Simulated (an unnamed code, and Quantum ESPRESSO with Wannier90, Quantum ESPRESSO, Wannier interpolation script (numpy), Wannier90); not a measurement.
# 1T TaS2 monolayer in the unnamed code and in Quantum ESPRESSO with Wannier90

The same cell of 1T TaS2 monolayer goes through two programs. Which numbers are robust?

Method: PBE, plane waves, spinors with spin–orbit coupling; Wannier interpolation on the unnamed code's states, and Quantum ESPRESSO with Wannier90.

Report form: the programs' logs are mostly left out.

## Step 1: Starting point

The cell holds 3 atoms: 1 Ta and 2 S. Cell: a = 3.773 Å, b = 3.773 Å, c = 16.170 Å, α = 90.0°, β = 90.0°, γ = 120.0°. own sheet built from covalent radii, 13 A of vacuum; start for a relaxation. Vacuum lies along c.

 

## Step 2: Coarse relaxation

The built sheet is only a guess, so atoms and in-plane cell are relaxed first, cheaply: no spin–orbit coupling and a coarse mesh. The height of the cell is held.

Contents of input.yaml:

```yaml
crystal:
  lattice:
    - [3.773, 0.0, 0.0]
    - [-1.8865, 3.267514, 0.0]
    - [0.0, 0.0, 16.17]
  atoms:
    - { symbol: Ta, position: [0.0, 0.0, 0.5] }
    - { symbol: S, position: [0.33333333, 0.66666667, 0.59813068] }
    - { symbol: S, position: [0.66666667, 0.33333333, 0.40186932] }
kpoints:
  mp_grid: { grid: [5, 5, 1] }
scf:
  occupations: { method: fermi_dirac, width: 0.05 }
  max_iter: 100
  lower_state_search: "off"
hamiltonian:
  xc: pbe
  pseudopotentials: { kind: paw, paw: { folder: soft_1 } }
relax:
  adjacent_minimum: "off"
  f_tol: 0.05
  max_steps: 40
  cell: { fix: [c, alpha, beta] }
```

Command:

```
> dft run input.yaml --threads 4 --pin off --max-ram 10240MiB --backend cpu --events-out ev --progress --plain --runs-dir out
```

The job ended after 2.8 s (4 threads of AMD EPYC 9R14 (Zen 4), shared host; peak memory 0.49 GiB; 8.3 s of CPU time).

Relaxation path:

```
step  energy less that of the first step (eV)  largest force component (eV/Å)  pressure (GPa)  volume (Å³)
   1                                   0.0000                          2.3175           -7.07       199.35
   2                                  -0.8649                          0.0631           -2.96       189.74
   3                                  -1.2166                          0.4716           -0.35       171.26
   4                                  -1.2802                          0.2310            0.09       157.98
   5                                  -1.2925                          0.0170           -0.03       161.97
   6                                  -1.2927                          0.0009            0.00       161.51
  7*                                  -1.2915                          0.0002            0.00       161.51
```

Relaxation steps marked * repeat the geometry before them on a plane-wave basis chosen anew for their cell, so energy and pressure can jump there.

The run keeps the 12 symmetry operations that it works with, so distortions that break them were not tested.

```
cell as run  before  after   change
      a (Å)   3.773  3.396  -10.0 %
      b (Å)   3.773  3.396  -10.0 %
```

The atoms that moved most (Å, along periodic axes as changes of fractional coordinates times the final cell, across vacuum about the mean position):

```
atom     dx     dy      dz  length
  S2  0.000  0.000  -0.069   0.069
  S3  0.000  0.000   0.069   0.069
```

Final coordinates:

```xyz
3
Lattice="3.3961 0.0000 0.0000 -1.6980 2.9411 0.0000 0.0000 0.0000 16.1700" Properties=species:S:1:pos:R:3
Ta    0.0000    0.0000    8.0850
S     0.0000    1.9607    9.6031
S     1.6980    0.9804    6.5669
```

## Step 3: Relaxation

A finer mesh and a tighter force limit carry the relaxation on; a new start also renews the basis for the changed cell.

input.yaml, the sections that differ from step 2:

```yaml
crystal:
  lattice:
    - [3.3960912265, 0.0, 0.0]
    - [-1.6980456133, 2.9411012757, 0.0]
    - [0.0, 0.0, 16.17]
  atoms:
    - { symbol: Ta, position: [0.0, 0.0, 0.5] }
    - { symbol: S, position: [0.3333333333, 0.6666666667, 0.5938843264] }
    - { symbol: S, position: [0.6666666667, 0.3333333333, 0.4061156736] }
kpoints:
  mp_grid: { grid: [8, 8, 1] }
relax:
  adjacent_minimum: "off"
  f_tol: 0.01
  max_steps: 60
  cell: { fix: [c, alpha, beta] }
# scf, hamiltonian: as in step 2
```

It took 1.7 s on 4 threads; peak memory 0.47 GiB.

Step by step:

```
step  energy less that of the first step (eV)  largest force component (eV/Å)  pressure (GPa)  volume (Å³)
   1                                   0.0000                          0.1206            0.02       161.51
   2                                  -0.0001                          0.1538           -0.12       158.88
   3                                  -0.0025                          0.0034           -0.02       160.22
  4*                                  -0.0025                          0.0034           -0.02       160.22
```

Relaxation steps marked * repeat the geometry before them on a plane-wave basis chosen anew for their cell, so energy and pressure can jump there. Relaxation step 2 was tried and not accepted.

Forces are held to the 12 operations that the run works with; a distortion that breaks them can't arise in this run.

```
cell as run  before  after  change
      a (Å)   3.396  3.383  -0.4 %
      b (Å)   3.396  3.383  -0.4 %
```

The atoms that moved most (Å, along periodic axes as changes of fractional coordinates times the final cell, across vacuum about the mean position):

```
atom     dx     dy      dz  length
  S2  0.000  0.000   0.014   0.014
  S3  0.000  0.000  -0.014   0.014
```

The relaxed structure:

```cif
data_structure
_symmetry_space_group_name_H-M 'P 1'
_symmetry_Int_Tables_number 1
_cell_length_a 3.3825
_cell_length_b 3.3825
_cell_length_c 16.1700
_cell_angle_alpha 90.000
_cell_angle_beta 90.000
_cell_angle_gamma 120.000
_cell_volume 160.22
loop_
_atom_site_label
_atom_site_type_symbol
_atom_site_fract_x
_atom_site_fract_y
_atom_site_fract_z
_atom_site_occupancy
Ta1 Ta 0.00000 0.00000 0.50000 1
S2 S 0.33333 0.66667 0.59473 1
S3 S 0.66667 0.33333 0.40527 1
```

## Step 4: The state with spin–orbit coupling, the unnamed code

A spin Hall current needs spin–orbit coupling here, so the states are spinors from the start. The run fixes the density and the energy scale for the windows of the Wannier step. A path through the zone is solved too, as a test for the model.

Contents of input.yaml:

```yaml
crystal:
  lattice:
    - [3.3825292556, 0.0, 0.0]
    - [-1.6912646278, 2.9293562644, 0.0]
    - [0.0, 0.0, 16.17]
  atoms:
    - { symbol: Ta, position: [0.0, 0.0, 0.5] }
    - { symbol: S, position: [0.3333333333, 0.6666666667, 0.5947324885] }
    - { symbol: S, position: [0.6666666667, 0.3333333333, 0.4052675115] }
kpoints:
  mp_grid: { grid: [7, 7, 1] }
  band_path:
    path:
      - [0.0, 0.0, 0.0]
      - [0.5, 0.0, 0.0]
      - [0.3333333333, 0.3333333333, 0.0]
      - [0.0, 0.0, 0.0]
    npoints: 15
scf:
  occupations: { method: fermi_dirac, width: 0.05 }
  n_extra_bands: 13
  max_iter: 120
  lower_state_search: "off"
hamiltonian:
  xc: pbe
  pseudopotentials: { kind: paw_fr, paw: { folder: soft_1 } }
magnetization:
  noncollinear: true
  spin_orbit: true
output:
  write_bands: true
  eigenvalues: true
checkpoint:
  write: ck
```

Run time: 6.5 s. Hardware: 4 threads; peak memory 0.76 GiB; 24 s of CPU time.

Read from the output:

```yaml
fermi_energy: 0.5389 eV
```

The run, held to time reversal, converged; its Fermi energy lies at 0.54 eV on this program's zero.

## Step 5: Topological invariants

The run restarts from the converged density, follows the filled states over planes of the zone, and reads parities where the symmetry of the state allows it.

input.yaml, the sections that differ from step 4:

```yaml
kpoints:
  mp_grid: { grid: [7, 7, 1] }
checkpoint:
  read: ck
output:
  topological_invariants: true
# crystal, scf, hamiltonian, magnetization: as in step 4
```

Elapsed: 1.8 s, on 4 threads; peak memory 0.75 GiB; 5.7 s of CPU time.

Planes of the zone:

```
normal   place                         result
    b3  centre  bands touch or are unresolved
```

With an odd number of electrons, Kramers partners tie the last filled band to the next, so the system conducts and no index is defined.

## Step 6: Wannier functions

Hall sums need up to millions of k-points, far too many to solve directly. Wannier functions carry the Hamiltonian from a coarse mesh to any point. States in the frozen window are kept exactly on the mesh, and the wide outer window gives the s and p orbitals states to project on.

Trial orbitals: Ta 6s, Ta 5d, S 3s and S 3p (28 spinor functions). The windows are counted from the Fermi energy of the run before: outer to 11.6 eV above it, frozen to 3.0 eV.

Edit input.yaml of step 5 so:

```diff
@@ -25,2 +25,10 @@
 output:
-  topological_invariants: true
+  wannier:
+    kmesh: [5, 5, 1]
+    projections:
+      - { species: Ta, l: s, shell: 6 }
+      - { species: Ta, l: d, shell: 5 }
+      - { species: S, l: s, shell: 3 }
+      - { species: S, l: p, shell: 3 }
+    seedname: w
+    disentanglement: { window: [-14.27, 12.1], frozen_window: [-14.27, 3.54] }
```

Elapsed: 6.7 s, on 4 threads; peak memory 0.75 GiB; 24 s of CPU time.

The run warns that some states missed the solver's threshold; the test on the path below shows whether that reached the model.

The run wrote the overlaps, projections and energies for the next step.

## Step 7: Berry-phase sums

Now the model is summed over the zone. Several meshes show the convergence; the finer ones use the symmetry of the state to skip equivalent points.

A script picks the subspace from the projections, lowers the spread by a short descent, and takes spin and orbital operators from the orthonormalised projections. Pairs of states closer than 0.02 eV are damped in the spin and orbital sums (the key broadening serves the optics alone). Meshes are rounded to multiples of the Wannier mesh, and the results are averaged over the point group, which imposes its zeros and equalities. The tops of the windows are set anew from the energies on the Wannier mesh. The cell holds 16.2 Å along the normal, vacuum included. Logs give S/cm of that cell; tables and results give the sheet's conductance, and components with a current or field along the normal have no meaning.

Contents of berry.in:

```
seed = w
model = projections
fermi_energy = 0.53894
temperature = 100
threads = 4
electrons = 17
meshes = 55 55 1  120 120 1  180 180 1
reduce_mesh = true
outer_window = -14.27 11.59
frozen_window = -14.27 3.54
subspace_iterations = 15
spread_steps = 150
start = atomic
broadening = 0.1
bands_file = bands.tsv
path = 0 0 0  0.5 0 -0  0.33333333 0.33333333 -0  0 0 0
check_window = 1.5
```

Command:

```
> python berry.py berry.in
```

It took 5 s on 4 threads; peak memory 0.12 GiB; 12 s of CPU time.

The model follows the run's bands within 1.5 eV of the Fermi energy to 29 meV r.m.s. and 109 meV at worst, inside the 50 and 400 meV that were set as limits.

On the meshes from coarse to fine the spin Hall component z:xy at 100 K reads -0.100, -0.099 and -0.100 (hbar/e) e²/h. The value is small, and the last step changes it by about 8.3e-4.

T = 100 K, mesh [180, 180, 1]. Table of spin Hall conductivity, z:xy by shift of the Fermi energy, zero at the neutral filling:

shift of the Fermi energy (eV), spin Hall conductivity, z:xy ((hbar/e) e²/h) and a bar from the least value:
```
    -1.50      0.112 #####################
    -1.40      0.130 ######################
    -1.30      0.157 ########################
    -1.20      0.195 ##########################
    -1.10      0.246 #############################
    -1.00      0.267 ##############################
    -0.90      0.187 #########################
    -0.80     -0.035 #############
    -0.65     -0.069 ###########
    -0.55     -0.074 ###########
    -0.45     -0.077 ###########
    -0.35     -0.080 ##########
    -0.25     -0.082 ##########
    -0.15     -0.086 ##########
    -0.05     -0.093 ##########
     0.00     -0.100 #########
     0.05     -0.145 #######
     0.15     -0.187 ####
     0.25     -0.141 #######
     0.35     -0.176 #####
     0.45     -0.179 #####
     0.55     -0.180 #####
     0.65     -0.227 ##
     0.80     -0.211 ###
     0.90     -0.183 #####
     1.00     -0.205 ###
     1.10     -0.245 #
     1.20     -0.263 
     1.30     -0.228 ##
     1.40     -0.079 ##########
     1.50     -0.073 ###########
```

## Step 8: The state with spin–orbit coupling, Quantum ESPRESSO

The second program starts from the same cell.

Contents of scf.in:

```
&control
  calculation = 'scf', prefix = 'w', outdir = './tmp', pseudo_dir = './pseudo'
/
&system
  ibrav = 0, nat = 3, ntyp = 2
  ecutwfc = 39
  occupations = 'smearing', smearing = 'fd', degauss = 0.003675
  nbnd = 39
  noncolin = .true., lspinorb = .true.
/
&electrons
  conv_thr = 1e-09, mixing_beta = 0.1, mixing_mode = 'plain', electron_maxstep = 100
/
CELL_PARAMETERS angstrom
 3.38252926 0.00000000 0.00000000
 -1.69126463 2.92935626 -0.00000000
 0.00000000 -0.00000000 16.17000000
ATOMIC_SPECIES
 Ta 1.0 Ta.upf
 S 1.0 S.upf
ATOMIC_POSITIONS crystal
 Ta -0.00000000 -0.00000000 0.50000000
 S 0.33333333 0.66666667 0.59473249
 S 0.66666667 0.33333333 0.40526751
K_POINTS automatic
 7 7 1 0 0 0
```

Command:

```
> OMP_NUM_THREADS=1 mpirun -n 4 pw.x -nk 4 -in scf.in > scf.out
```

Read from the output:

* Fermi energy: 0.5414 eV

The run, held to time reversal, converged; its Fermi energy lies at 0.54 eV on this program's zero.

## Step 9: Non-self-consistent run

This interface needs every point of a uniform mesh, without symmetry, and many empty states for the outer window.

Contents of nscf.in:

```
&control
  calculation = 'nscf', prefix = 'w', outdir = './tmp', pseudo_dir = './pseudo', verbosity = 'low'
/
&system
  ibrav = 0, nat = 3, ntyp = 2
  ecutwfc = 39
  occupations = 'smearing', smearing = 'fd', degauss = 0.003675
  nbnd = 102
  noncolin = .true., lspinorb = .true.
  nosym = .true., noinv = .true.
/
&electrons
  conv_thr = 1e-09, mixing_beta = 0.1, mixing_mode = 'plain', electron_maxstep = 100, diago_full_acc = .true.
/
CELL_PARAMETERS angstrom
 3.38252926 0.00000000 0.00000000
 -1.69126463 2.92935626 -0.00000000
 0.00000000 -0.00000000 16.17000000
ATOMIC_SPECIES
 Ta 1.0 Ta.upf
 S 1.0 S.upf
ATOMIC_POSITIONS crystal
 Ta -0.00000000 -0.00000000 0.50000000
 S 0.33333333 0.66666667 0.59473249
 S 0.66666667 0.33333333 0.40526751
K_POINTS crystal
25
 0.0000000000 0.0000000000 0.0000000000 0.04000000
 0.0000000000 0.2000000000 0.0000000000 0.04000000
 0.0000000000 0.4000000000 0.0000000000 0.04000000
 ... (the rest of the uniform mesh)
```

Command:

```
> OMP_NUM_THREADS=1 mpirun -n 4 pw.x -nk 4 -in nscf.in > nscf.out
```

## Step 10: The interface to Wannier90

Overlaps between neighbouring points give spreads and the position operator; the spin matrices serve the spin current.

Contents of pw2wan.in:

```
&inputpp
  outdir = './tmp', prefix = 'w', seedname = 'w'
  write_mmn = .true., write_amn = .true., write_spn = .true., spn_formatted = .true.
/
```

Command:

```
> OMP_NUM_THREADS=1 mpirun -n 4 pw2wannier90.x -in pw2wan.in > pw2wannier90.out
```

(Part 1 of 2 ends here.)

[Logs and program files are shortened in this print: banners, set-up blocks, solver, clock and traceback lines can be left out without a mark of their own.]

[Logs are printed without paths, hosts, clocks, repeated set-up lines and the standing remarks that a program may print on its own settings, such as how far it seeks lower states.]

[Hosts, paths, dates, database ids (printed as entryN), source tags and the programs' standing remarks are cut or masked in the printed files.]

[Where a cell is said to come from a database of computed structures, the database is the Materials Project.]

[Lattice constants of own cells that a recipe calls measured were typed without a cited source.]

[This study's Quantum ESPRESSO runs used version 7.5.]
